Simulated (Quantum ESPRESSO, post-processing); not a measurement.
# CsPbBr3 (cubic perovskite type): gap and tunnelling decay against the lattice constant, part 4 of 4

How does squeezing or stretching CsPbBr3 (cubic perovskite type) change its quality as a tunnel barrier?

Quantum ESPRESSO 7.5; plane-wave DFT, PBE, GBRV ultrasoft pseudopotentials.

So far. Step 6 (Self-consistent run, a = 6.093 Å): The run needed 9 iterations to bring the estimated error under 1e-09 Ry.

## (10) Self-consistent run, a = 6.459 Å

The input, a4.scf.in:

```
&control
  prefix = 'a4.scf'
  outdir = './out'
  pseudo_dir = './pseudo'
  calculation = 'scf'
  tprnfor = .true.
/
&system
  ibrav = 0
  nat = 5
  ntyp = 3
  ecutwfc = 40
  ecutrho = 200
  occupations = 'fixed'
  nbnd = 26
/
&electrons
  conv_thr = 1e-09
  mixing_beta = 0.6
  electron_maxstep = 120
/
ATOMIC_SPECIES
  Cs  132.9055  cs_pbe_v1.uspp.F.UPF
  Br  79.9040  br_pbe_v1.4.uspp.F.UPF
  Pb  207.2000  pb_pbe_v1.uspp.F.UPF
CELL_PARAMETERS angstrom
  6.45900000000000 0.00000000000000 0.00000000000000
  0.00000000000000 6.45900000000000 0.00000000000000
  0.00000000000000 0.00000000000000 6.45900000000000
ATOMIC_POSITIONS crystal
  Cs  0.000000000000 0.000000000000 0.000000000000
  Br  0.500000000000 0.500000000000 0.000000000000
  Pb  0.500000000000 0.500000000000 0.500000000000
  Br  0.500000000000 0.000000000000 0.500000000000
  Br  0.000000000000 0.500000000000 0.500000000000
K_POINTS automatic
  4 4 4 0 0 0
```

Command:

```
$ OMP_NUM_THREADS=1 mpirun -n 4 pw.x -nk 4 -in a4.scf.in > a4.scf.out
```

The program printed:

```text
[banner, memory and clock lines left out]
Program PWSCF v.7.5 starts
[...]
Message from routine setup:
[...]
number of electrons       =        44.00
     number of Kohn-Sham states=           26
     kinetic-energy cutoff     =      40.0000  Ry
     charge density cutoff     =     200.0000  Ry
[...]
number of k points=    10
[...]
Dense  grid:    86791 G-vectors     FFT dimensions: (  60,  60,  60)
[...]
negative rho (up, down):  1.499E-02 0.000E+00
     Starting wfcs are   34 randomized atomic wfcs
[...]
negative rho (up, down):  1.304E-02 0.000E+00
[...]
estimated scf accuracy    <       0.26143228 Ry
[...]
negative rho (up, down):  1.346E-02 0.000E+00
[...]
estimated scf accuracy    <       0.05626709 Ry
[...]
negative rho (up, down):  1.317E-02 0.000E+00
[...]
estimated scf accuracy    <       0.00192297 Ry
[...]
negative rho (up, down):  1.319E-02 0.000E+00
[...]
estimated scf accuracy    <       0.00004373 Ry
[...]
negative rho (up, down):  1.330E-02 0.000E+00
[...]
estimated scf accuracy    <       0.00000535 Ry
[...]
negative rho (up, down):  1.331E-02 0.000E+00
[...]
estimated scf accuracy    <       0.00000026 Ry
[...]
negative rho (up, down):  1.331E-02 0.000E+00
[...]
estimated scf accuracy    <       0.00000002 Ry
[...]
negative rho (up, down):  1.330E-02 0.000E+00
[...]
highest occupied, lowest unoccupied level (ev):     0.5455    2.7930
!    total energy              =    -368.20765302 Ry
     estimated scf accuracy    <          5.7E-10 Ry
[...]
one-electron contribution =    -121.07784068 Ry
     hartree contribution      =      76.50415722 Ry
     xc contribution           =    -171.82305906 Ry
     ewald contribution        =    -151.81091049 Ry
     convergence has been achieved in   8 iterations
     negative rho (up, down):  1.330E-02 0.000E+00
[...]
Total force =     0.000000     Total SCF correction =     0.000000
[...]
```

Elapsed: 19 s, on 4 MPI ranks of Arm Neoverse V1, shared host; peak memory 0.65 GiB.

Numbers from this step:

```
free energy                          : -5009.7203 eV
valence top, on the run's zero       : 0.5455 eV
conduction bottom, on the run's zero : 2.793 eV
gap by band count                    : 2.248 eV
```

## (11) Complex bands with pwcond.x, a = 6.459 Å

The input, a4.cbs.in:

```
&inputcond
  outdir = './out'
  prefixl = 'a4.scf'
  band_file = 'a4.cbs'
  ikind = 0
  ewind = 4.0
  epsproj = 1e-05
  nz1 = 7
  energy0 = 5.98
  denergy = -0.23
/
3
  0.00000000 0.00000000 1.00000000
  0.50000000 0.00000000 1.00000000
  0.50000000 0.50000000 1.00000000
31
```

Command:

```
$ OMP_NUM_THREADS=1 mpirun -n 4 pwcond.x -in a4.cbs.in > a4.cbs.out
```

The program printed:

```text
[banner, memory and clock lines left out]
Program PWCOND v.7.5 starts
[citation notice left out]

[...]
./out/a4.scf.save/

[...]
negative rho (up, down):  1.330E-02 0.000E+00
     Reading collected, re-writing distributed wavefunctions

===== INPUT FILE containing the left lead =====

     GEOMETRY:

     lattice parameter (alat)  =      12.2057  a.u.
     the volume                =    1818.4127 (a.u.)^3
     the cross section         =     148.9801 (a.u.)^2
     l of the unit cell        =       1.0000 (alat)
[...]
0.0526933  -0.0000000  -0.6900000
   0.0526933  -0.0000000  -0.6900000
 Left moving states:
   k1(2pi/a)   k2(2pi/a)   E-Ef (eV)
  -0.0526787  -0.0000000  -0.6900000
  -0.0526932  -0.0000000  -0.6900000

---  E-Ef =   -0.9200000  k =    0.5000000   0.5000000
---  ie =         31  ik =          3
 Nchannels of the left tip =            3
 Right moving states:
   k1(2pi/a)   k2(2pi/a)   E-Ef (eV)
  -0.1527420   0.0000000  -0.9200000
  -0.1527420   0.0000000  -0.9200000
   0.4684407  -0.0000000  -0.9200000
 Left moving states:
   k1(2pi/a)   k2(2pi/a)   E-Ef (eV)
   0.1527421   0.0000000  -0.9200000
   0.1527421   0.0000000  -0.9200000
  -0.4684408  -0.0000000  -0.9200000

[...]
```

Run time: 16 min. Hardware: 4 MPI ranks; peak memory 0.6 GiB.

Numbers from this step:

| Quantity | Value |
| --- | --- |
| peak of the smallest κ at the zone centre | 0.199 Å⁻¹ |
| peak of the smallest κ at (1/2, 0) | 0.177 Å⁻¹ |
| peak of the smallest κ at (1/2, 1/2) | 0.149 Å⁻¹ |

K across = (0, 0) in the cell's reciprocal vectors; values within 0.0025 1/Å of each other count once, columns are sorted by size at each energy, a dash where no further value was kept. Table of Im kz of the slowest decaying states by energy, zero at the highest filled level of the SCF mesh:

```tsv
energy (eV)	decay 1 (Å⁻¹)	decay 2 (Å⁻¹)	decay 3 (Å⁻¹)
-0.92	0.089	0.342	0.362
-0.69	0.142	0.219	0.458
-0.23	0.157	0.381	0.431
0.00	0.176	0.431	0.505
0.46	0.195	0.474	0.589
0.69	0.199	0.482	0.6
1.15	0.196	0.482	0.609
1.38	0.191	0.476	0.608
1.61	0.182	0.467	0.605
2.07	0.154	0.439	0.591
2.30	0.133	0.421	0.581
2.76	0.047	0.373	0.556
2.99	0.343	0.54	0.633
3.45	0.263	0.503	0.582
3.68	0.206	0.481	0.554
3.91	0.111	0.456	0.523
4.37	0.042	0.396	0.453
4.60	0.359	0.368	0.411
5.06	0.256	0.301	0.541
5.29	0.065	0.069	0.17
5.75	0.069	0.153	0.193
5.98	0.121	0.131	0.171
```

## (12) The series side by side

Energy, gap and decay by lattice constant:

```tsv
a (Å)	energy over the lowest (eV a cell)	gap on the mesh (eV)	slowest κ at mid-gap (1/Å)	at k across	peak of κ at the zone centre (1/Å)
5.728	0.271	1.20	0.077	(1/2, 1/2)	-
5.911	0.009	1.62	0.102	(1/2, 1/2)	-
6.093	0.000	1.92	0.121	(1/2, 1/2)	-
6.276	0.171	2.13	0.135	(1/2, 1/2)	0.195
6.459	0.468	2.25	0.146	(1/2, 1/2)	0.199
```

## (13) Worked from the printed numbers

Through 10 Å of barrier T ∝ exp(−2κd) is exp(−20 × 0.077) = 0.21 at a = 5.728 Å and exp(−20 × 0.146) = 0.054 at 6.459 Å, interfaces aside.

## (14) What came out

| Item | Value |
| --- | --- |
| lattice constant of least energy | 6.007 Å |
| at a = 5.728 Å: gap, slowest decay at mid-gap | 1.20 eV, 0.077 1/Å |
| at a = 5.911 Å: gap, slowest decay at mid-gap | 1.62 eV, 0.102 1/Å |
| at a = 6.093 Å: gap, slowest decay at mid-gap | 1.92 eV, 0.121 1/Å |
| at a = 6.276 Å: gap, slowest decay at mid-gap | 2.13 eV, 0.135 1/Å |
| at a = 6.459 Å: gap, slowest decay at mid-gap | 2.25 eV, 0.146 1/Å |

**Reading.** At a = 6.093 Å, the point nearest the energy minimum, the gap is 1.92 eV and the slowest state decays with κ = 0.121 1/Å at mid-gap (PBE, GBRV ultrasoft). A third-order Birch-Murnaghan fit puts the least energy at a = 6.007 Å. As the lattice grows from 5.73 to 6.46 Å the gap rises (1.20 to 2.25 eV) and the slowest decay at mid-gap rises (0.077 to 0.146 1/Å). Of the three points across the current, the slowest decay belongs to (1/2, 1/2) throughout. In a two-band model κ at mid-gap is 0.5123 √(m* E_g/4) with m* in electron masses; the values here ask for m* of 0.08 to 0.15, while κ/E_g runs from 0.063 to 0.065 1/(Å eV). κ at mid-gap is interpolated between grid points. Where the gap is indirect this mass is a fitting number, not a band mass. The cubic structure is imposed; its stability was not tested, and many such compounds tilt or take other structures. Only three points across the current were solved, and the gap is that of the SCF mesh. A semilocal gap is too small, and so are decay constants deep inside it. Spin-orbit coupling is left out; depending on the atoms that carry the levels of interest, it can split and shift them by tenths of an eV to an eV or more.

[Logs are printed without paths, hosts, clocks, repeated set-up lines and the standing remarks that a program may print on its own settings, such as how far it seeks lower states.]

[Hosts, paths, dates, database ids (printed as entryN), source tags and the programs' standing remarks are cut or masked in the printed files.]

[Maps of the electrostatic potential energy from the unnamed code leave out the sawtooth potential of an applied field or a dipole correction, so their vacuum need not be flat; planar profiles and work functions include it.]
